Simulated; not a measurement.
# BaZrSe3 (model cell, started as cubic perovskite with Zr in the octahedra): from the cell to its phonons, part 2 of 3

Wanted: phonon frequencies of BaZrSe3 (model cell, started as cubic perovskite with Zr in the octahedra) and what follows from them.

DFT PBEsol, scalar-relativistic, plane waves, PAW; PAW set soft_1.

So far. Step 3 (Relaxation, k-mesh 8×8×8, smearing width 0.1 eV): Little changed from the start: no atom moved by 0.005 Å and no cell edge by 0.1 %. The relaxed cell has a = 5.200 Å (conventional setting).

The structure was built from a prototype and need not be the compound's stable phase.

## Step 4: Relaxing to small forces for the phonons

Phonons need a cell at rest on their own settings, so the relaxation is repeated with tight tolerances on forces and stress on the k mesh and occupations of the first response run.

Input file input.yaml:

```yaml
crystal:
  lattice:
    - [5.2003402265, 0.0, 0.0]
    - [0.0, 5.2003402265, 0.0]
    - [0.0, 0.0, 5.2003402265]
  atoms:
    - { symbol: Ba, position: [0.0, 0.0, 0.0] }
    - { symbol: Zr, position: [0.5, 0.5, 0.5] }
    - { symbol: Se, position: [0.5, 0.5, 0.0] }
    - { symbol: Se, position: [0.5, 0.0, 0.5] }
    - { symbol: Se, position: [0.0, 0.5, 0.5] }
kpoints:
  mp_grid: { grid: [8, 8, 8] }
hamiltonian:
  xc: pbesol
  pseudopotentials: { kind: paw, paw: { folder: soft_1 }, xc_functional: pbe }
scf:
  occupations: { method: methfessel_paxton, width: 0.2 }
output:
  forces: true
  stress: true
  eigenvalues: true
  write_density: true
  write_potential: true
  elf: true
  volumetric_format: npy
relax:
  adjacent_minimum: "off"
  f_tol: 0.001
  max_steps: 60
  cell: { stress_tol: 0.01 }
```

Launch:

```bash
> dft run input.yaml --threads 4 --pin off --max-ram 16384MiB --backend cpu --events-out ev --progress --plain --runs-dir out
```

Numbers of over 12 decimals in the logs are rounded to 6 here.

Output:

```text
[...]
Crystal: 5 atoms, lattice volume = 140.636 Å³
Basis set: ecut = 420 eV, 2777 PW (Γ), exchange–correlation on 72×72×72 points (8 copies of the dense FFT grid, shifted against one another)
Bands: 42, of which v1, the nominal top of the filled ones, is band 35 counted from 1 (34 counted from 0)
Symmetry: 48 space group operations
[...]
k-points: 35 of 512
[...]
--- Relaxed structure (3 steps of the walk, 3 accepted, 1 SCFs on fresh bases) ---
[...]
cell:  # Å, volume = 140.5553 Å³
    - [5.199351, 0, 0]
    - [0, 5.199351, 0]
    - [0, 0, 5.199351]
  atoms:
    - { symbol: Ba, position: [0, 0, 0] }
    - { symbol: Zr, position: [0.5, 0.5, 0.5] }
    - { symbol: Se, position: [0.5, 0.5, 0] }
    - { symbol: Se, position: [0.5, 0, 0.5] }
    - { symbol: Se, position: [0, 0.5, 0.5] }
[key lines of the parts left out:]
SCF converged after 6 iterations
Free energy (F): -26272.035795 eV
Fermi energy:    8.780364 eV
P = ⅓ Tr σ = -0.0000 GPa (-0.000 kbar)
```

It took 13 s on 4 threads of Arm Neoverse V2, shared host; peak memory 0.59 GiB; 52 s of CPU time.

Little changed from the start: no atom moved by 0.005 Å and no cell edge by 0.1 %.

This step gave:

```
pressure          : -2.60e-5 GPa
volume per atom   : 28.11 Å³
gap on the k-mesh : 0 eV
```

Valence density in the ac plane at fractional y = 0.500, with atoms of Zr and Se within 0.2 Å of it. It is the smooth field of the valence electrons, not physical close to the nuclei.

Ten steps, logarithmic in the rise over the least value, from '0' (0 e/Å³) to '9' (45 e/Å³), each cell a mean:
```
00001378520000
00001133210000
00000111100000
10000011100000
21100123210012
63211344421125
96211454431138
85211345421137
32111234310113
11000111100011
00000111100000
00000122210000
00001256310000
00001389621000
```
Columns run along a (5.2 Å), rows up along c (5.2 Å). Atoms in or near the plane, at fractional coordinates: Zr at (0.50, 0.50), Se at (0.50, 0.00), Se at (0.00, 0.50).

ELF in the ac plane at fractional y = 0.500, with atoms of Zr and Se within 0.2 Å of it. It is the smooth field of the valence electrons, not physical close to the nuclei.

Values, 14 rows by 14 columns, each cell a mean:
```
0.03 0.05 0.21 0.57 0.76 0.73 0.40 0.26 0.58 0.77 0.71 0.40 0.10 0.03
0.12 0.08 0.12 0.38 0.69 0.78 0.73 0.70 0.76 0.76 0.57 0.23 0.08 0.10
0.46 0.32 0.17 0.20 0.45 0.65 0.70 0.71 0.69 0.58 0.32 0.16 0.23 0.40
0.73 0.66 0.46 0.23 0.18 0.25 0.33 0.35 0.29 0.22 0.18 0.32 0.57 0.71
0.76 0.77 0.71 0.40 0.14 0.26 0.53 0.59 0.42 0.16 0.22 0.58 0.76 0.77
0.48 0.68 0.77 0.51 0.25 0.62 0.74 0.70 0.74 0.42 0.29 0.69 0.76 0.58
0.11 0.48 0.77 0.54 0.37 0.75 0.50 0.23 0.70 0.59 0.35 0.71 0.70 0.26
0.25 0.58 0.77 0.53 0.32 0.71 0.65 0.50 0.74 0.53 0.33 0.70 0.73 0.40
0.69 0.76 0.75 0.47 0.17 0.43 0.71 0.75 0.62 0.26 0.25 0.65 0.78 0.73
0.77 0.74 0.60 0.31 0.13 0.17 0.32 0.37 0.25 0.14 0.18 0.45 0.69 0.76
0.62 0.50 0.28 0.18 0.31 0.47 0.53 0.54 0.51 0.40 0.23 0.20 0.38 0.57
0.25 0.16 0.12 0.28 0.60 0.75 0.77 0.77 0.77 0.71 0.46 0.17 0.12 0.21
0.05 0.05 0.16 0.50 0.74 0.76 0.58 0.48 0.68 0.77 0.66 0.32 0.08 0.05
0.02 0.05 0.25 0.62 0.77 0.69 0.25 0.11 0.48 0.76 0.73 0.46 0.12 0.03
```
Columns run along a (5.2 Å), rows up along c (5.2 Å). Atoms in or near the plane, at fractional coordinates: Zr at (0.50, 0.50), Se at (0.50, 0.00), Se at (0.00, 0.50).

Electrostatic potential energy in the ac plane at fractional y = 0.500, with atoms of Zr and Se within 0.2 Å of it. With pseudopotentials it is smooth inside the atoms' cores, unlike the true potential.

Ten even steps from '_' (-49 eV) to '@' (13 eV), each cell a mean:
```
@@@@@@@@%%**%%@@####@@@@@@@@
@@@@@@@@@@##******%%@@@@@@@@
@@@@@@@@@@%%%%##%%@@@@@@@@@@
@@@@@@@@@@%%%%##%%@@@@@@@@@@
**##%%@@%%##====++%%@@@@%%##
%%**##%%##--____..++%%%%**##
@@%%**%%**::______==####**@@
@@####%%##::______==%%%%**%%
****%%@@%%++::::--##%%%%##**
%%%%@@@@@@%%##**##%%@@@@@@%%
@@@@@@@@@@@@%%%%%%@@@@@@@@@@
@@@@@@@@@@%%##**##%%@@@@@@@@
@@@@@@@@%%**##%%**##@@@@@@@@
@@@@@@@@%%**@@@@%%**@@@@@@@@
```
Columns run along a (5.2 Å; values clipped at the 3rd and 97th percentile), rows up along c (5.2 Å). Atoms in or near the plane, at fractional coordinates: Zr at (0.50, 0.50), Se at (0.50, 0.00), Se at (0.00, 0.50).

The forces vanish by symmetry and the pressure is 0.000 GPa, within the tolerances set. The cell now holds 28.11 Å³/atom.

## Step 5: Zone-centre response

The zone centre comes first: it holds the modes that light can see, as far as symmetry allows. No field response is asked, since the mesh shows no gap.

input.yaml, the sections that differ from step 4:

```yaml
crystal:
  lattice:
    - [5.1993505583, 0.0, 0.0]
    - [0.0, 5.1993505583, 0.0]
    - [0.0, 0.0, 5.1993505583]
  atoms:
    - { symbol: Ba, position: [0.0, 0.0, 0.0] }
    - { symbol: Zr, position: [0.5, 0.5, 0.5] }
    - { symbol: Se, position: [0.5, 0.5, 0.0] }
    - { symbol: Se, position: [0.5, 0.0, 0.5] }
    - { symbol: Se, position: [0.0, 0.5, 0.5] }
output:
  eigenvalues: true
phonons:
  method: dfpt
# kpoints, hamiltonian, scf: as in step 4
# relax: removed
```

Output:

```text
zone centre: on kpoints.mp_grid the ground state, and the responses unless they are solved on pairs of k-points, stand on 125 of the mesh's 512 k-points, reduced under 8 symmetry operations, with k and −k counted as one. Each operation leaves every solved displacement unchanged or reverses it
[...]
Crystal: 5 atoms, lattice volume = 140.555 Å³
Basis set: ecut = 420 eV, 2777 PW (Γ), exchange–correlation on 72×72×72 points (8 copies of the dense FFT grid, shifted against one another)
Bands: 42, of which v1, the nominal top of the filled ones, is band 35 counted from 1 (34 counted from 0)
Symmetry: 48 space group operations
k-points: 125 of 512 (irreducible under 8 space group operations)
[...]
SCF iter   1: F=—  HF=-26273.815012 eV  |F-HF|=—  |Δ(HF+E_count)|=         —  Δρ=4.89e-2  dr2=6.50e0  ethr=3.10e-3  ⟨swp⟩=8.8  Hψ=22150  notcnv=0
[...]
SCF iter  13: F=-26272.035795 eV  HF=-26272.035795 eV  |F-HF|=0.00e0  |Δ(HF+E_count)|=  7.28e-12  S|Δr|=    0.00e0  Δρ=2.03e-8  dr2=5.93e-13  ethr=1.00e-12  ⟨swp⟩=12.4  Hψ=26472  notcnv=0
SCF 1 converged in 13 iterations: F = -26272.035795 eV  dr2 = 5.93e-13
[...]
DFPT response loops at Γ: preconditioner auto → Kerker (q_TF=auto, 2.429 Å⁻¹) (partly filled bands, converged f_vac=0.017); β = 1.00, the filter's whole step (`scf.mixing.beta` (0.50) is not read by the response loops under this deck's `scf.mixing.preconditioner`; to damp them name `kerker` or `kerker_dos`, under which they read `scf.mixing.beta`, and type it under 1.00, their step now; both keys bind the ground state too); Broyden in place of MSR1
SCF converged after 13 iterations
[...]
Free energy (F): -26272.035795 eV
[...]
Internal energy: -26272.038351 eV  (E = F + TS)
E sigma→0 (E₀):  -26272.036434 eV
Entropy (-TS):   0.002556 eV (0.511 meV/atom)
Fermi energy:    8.780364 eV
[...]
--- Band table (eV; the first three rows and the last of 125) ---
  k-point 0: bands = [... 31 lower, 7.4331, 8.3825, 8.3825, 8.3825, 8.8029, 8.8029, 8.8029, 10.6097, ... 3 higher]
  k-point 1: bands = [... 31 lower, 7.2872, 7.8237, 8.2002, 8.2002, 8.8250, 9.3320, 9.3320, 10.7800, ... 3 higher]
  k-point 2: bands = [... 31 lower, 6.9421, 6.9938, 8.0599, 8.0599, 8.8809, 10.1637, 10.1637, 10.9822, ... 3 higher]
  k-point 124: bands = [... 31 lower, 4.9567, 8.7876, 8.7876, 8.7876, 11.6395, 11.6395, 11.6395, 11.8408, ... 3 higher]
--- Phonons (Γ-DFPT): 4 representative perturbations + reference, on 125 of 512 k-points (Σ response iterations 12) ---
  k mesh reduced under 8 symmetry operations, with k and −k counted as one. Each operation leaves every solved displacement unchanged or reverses it
  ASR residual: 4.854e-5 → 0.000e0 eV/Å²; symmetrization residual: 1.095e-5 eV/Å²
  ASR residual per site (eV/Å²): 1.21e-5 5.16e-6 4.85e-5 4.85e-5 4.85e-5
  Γ frequencies (cm⁻¹): -37.47 -37.47 -37.47 -10.17 -10.17 -10.17 0.00 0.00 0.00 14.46 14.46 14.46 226.81 226.81 226.81
  non-analytic LO–TO correction: not included (Born effective charges unavailable; polar crystals: no LO–TO splitting at Γ)
```

Elapsed: 94 s, on 4 threads; peak memory 2.5 GiB; 6 min of CPU time.

Numbers from this step:

- sum-rule residual before enforcement: 4.85e-5 eV/Å²
- point group: m-3m
- highest optical mode at the zone centre (no LO-TO term): 226.8 cm⁻¹
- lowest optical zone-centre mode: -37.47 cm⁻¹

Patterns of degenerate modes are one choice out of their space. The modes at Γ (shares of kinetic energy by element, %) (negative means imaginary):

| mode | frequency (cm⁻¹) | symmetry | Ba % | Zr % | Se % |
| --- | --- | --- | --- | --- | --- |
| 1 | -37.5 | T1u | 9 | 34 | 57 |
| 2 | -37.5 | T1u | 9 | 34 | 57 |
| 3 | -37.5 | T1u | 9 | 34 | 57 |
| 4 | -10.2 | T2u | 0 | 0 | 100 |
| 5 | -10.2 | T2u | 0 | 0 | 100 |
| 6 | -10.2 | T2u | 0 | 0 | 100 |
| 7 | 0.0 | acoustic | 30 | 20 | 51 |
| 8 | 0.0 | acoustic | 30 | 20 | 51 |
| 9 | 0.0 | acoustic | 30 | 20 | 51 |
| 10 | 14.5 | T1u | 61 | 29 | 10 |
| 11 | 14.5 | T1u | 61 | 29 | 10 |
| 12 | 14.5 | T1u | 61 | 29 | 10 |
| 13 | 226.8 | T1u | 0 | 18 | 82 |
| 14 | 226.8 | T1u | 0 | 18 | 82 |
| 15 | 226.8 | T1u | 0 | 18 | 82 |

Displacements in mode 2 (-37.5 cm⁻¹), the largest set to 1:
```
Ba1 -0.02 -0.01  0.42
Zr2 -0.05 -0.03  1.00
Se3  0.05  0.03  0.08
Se4  0.05  0.00 -0.99
Se5  0.00  0.03 -0.99
```

Displacements in mode 13 (226.8 cm⁻¹), the largest set to 1:
```
Ba1  0.00  0.00 -0.01
Zr2  0.00 -0.03 -0.46
Se3  0.00 -0.02  1.00
Se4  0.00  0.07 -0.23
Se5  0.00 -0.02 -0.23
```

Before it was imposed, the acoustic sum rule was missed by 4.9e-5 eV/Å². Small misses are needed for a sound result but don't prove that mesh and cutoff are converged. The lowest optical mode is imaginary, 37.5i cm⁻¹, so the energy falls along it.

(Part 2 of 3 ends here.)

[Logs are printed without paths, hosts, clocks, repeated set-up lines and the standing remarks that a program may print on its own settings, such as how far it seeks lower states.]

[Hosts, paths, dates, database ids (printed as entryN), source tags and the programs' standing remarks are cut or masked in the printed files.]
